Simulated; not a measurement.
# Calculated records

### How much does Rh in Ag(111), 2x2 scatter?

The cell holds 44 atoms: 43 Ag and 1 Rh. Cell: a = 5.779 Å, b = 5.779 Å, c = 26.004 Å, α = 86.8°, β = 93.2°, γ = 120.0°. It derives from Ag. Regions: lead, 24 atoms (24 Ag); scattering region, 20 atoms (19 Ag and 1 Rh). The structure is stacked along c, and the current runs across the ab planes.

* method: plane-wave DFT, PBE, PAW files; ballistic transport by layer matching (Landauer), zero bias; PAW set soft_1 (and 1 further level or step)
* program: unnamed code
* settings of one run: cutoff 420 eV, 4×4×1 k-mesh, Fermi-Dirac occupations, smearing width 0.1 eV, face Ag(111), defect Rh, site substitutional, lateral cell 2x2, PAW set soft 1
* cost: 1 run, 3.4 min in all on 4 threads of Intel Xeon Platinum 8375C at 2.90GHz (Ice Lake), shared host (the runs of this entry)
* share of channels that pass, rigid: 0.857
* area resistance, rigid: 0.195 fΩ m²
* resistivity per at.% from the area resistance, times 3/4, rigid: 2.48 µΩ cm

The plane of defects adds 0.19 fΩ m². Scaled to one atomic per cent that is 3.3 µΩ cm as it stands and 2.5 with the factor 3/4 for isotropic scattering on a spherical Fermi surface. These are rough estimates of the dilute value, not bounds. One Rh in each 2x2 cell reflects 14 % of the lead's channels.

[Hosts, paths, dates, database ids (printed as entryN), source tags and the programs' standing remarks are cut or masked in the printed files.]
